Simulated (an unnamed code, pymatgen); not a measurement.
**An unknown phase: cell and symmetry from its lines**

Radiation: X-rays of λ = 0.4959 Å. One phase. Its formula is NaSc2Sb2.

Calculated pattern (pymatgen): kinematic powder X-ray diffraction, neutral independent atoms without anomalous dispersion, Lorentz-polarisation factor of an unpolarised beam without monochromator, no thermal factor. Listed are the 25 strongest lines between 2° and 25°.

```
2θ (°)      I
 4.289   21.5
 6.280   95.8
 8.350   38.0
 8.585    8.8
 8.736  100.0
 9.391   18.3
11.819   65.1
11.987   91.8
12.260   25.3
13.395   29.3
14.626    9.7
14.716   51.0
15.379   12.6
16.181   14.5
16.745   24.3
17.061   20.0
17.218   10.6
18.739    9.3
18.916   12.2
20.085   15.5
20.644   38.0
20.936   23.1
22.363   14.5
23.767    8.0
24.107   14.6
```

Q: What are the crystal system, the lattice parameters and the possible space groups?

A cell with tetragonal axes accounts for every line: 1/d² = (h² + k²)/a² + l²/c². Least squares over the listed lines gives 1/a² = 0.043108 and 1/c² = 0.005695 Å⁻².

```
2θ (°)  1/d² obs  hkl  1/d² calc
 4.289   0.02278  002    0.02278
 6.280   0.04880  101    0.04880
 8.350   0.08621  110    0.08622
 8.585   0.09112  004    0.09112
 8.736   0.09435  103    0.09436
 9.391   0.10900  112    0.10900
11.819   0.17242  200    0.17243
11.987   0.17734  114    0.17733
12.260   0.18548  105    0.18548
13.395   0.22124  211    0.22123
14.626   0.26355  204    0.26355
14.716   0.26678  213    0.26679
15.379   0.29121  116    0.29123
16.181   0.32217  107    0.32216
16.745   0.34486  220    0.34486
17.061   0.35790  215    0.35791
17.218   0.36447  008    0.36447
18.739   0.43111  310    0.43108
18.916   0.43921  303    0.43923
20.085   0.49460  217    0.49459
20.644   0.52222  314    0.52220
20.936   0.53693  208    0.53690
22.363   0.61165  323    0.61166
23.767   0.68973  400    0.68973
24.107   0.70931  228    0.70934
```

Cell: a = 4.816 Å, c = 13.251 Å; volume 307.4 Å³.

All indices obey h+k+l=2n, so the lattice is body-centred (I). The space group sets no further condition on zones or rows. Absences alone leave I4, I-4, I4/m, I422, I4mm, I-4m2, I-42m and I4/mmm; intensities must choose among them.

In the model, 2 formula units of NaSc2Sb2 fill the cell, 30.7 Å³ a site, density 3.85 g/cm³.

The pattern was computed from this structure, NaSc2Sb2, I4/mmm (no. 139):

```
site  atom    x    y       z
  4e    Sb  1/2  1/2  0.1304
  4d    Sc  1/2    0     1/4
  2a    Na    0    0       0
```

A made-up structure: cell and coordinates come from a PBE relaxation of a made-up starting structure.

What the underlying runs cost (NaSc2Sb2), all on 4 threads of Intel Xeon Platinum 8488C (Sapphire Rapids), shared host:

| program | run | level | atoms | k-mesh | cutoff | wall time |
| --- | --- | --- | --- | --- | --- | --- |
| pymatgen | X-ray powder pattern | – | – | – | – | 1.8 s |
| unnamed code | cell relaxation | PBE | 5 | 9×9×9 | 420 eV | 43 s |

[Logs are printed without paths, hosts, clocks, repeated set-up lines and the standing remarks that a program may print on its own settings, such as how far it seeks lower states.]

[A formula made up here can match a known compound.]
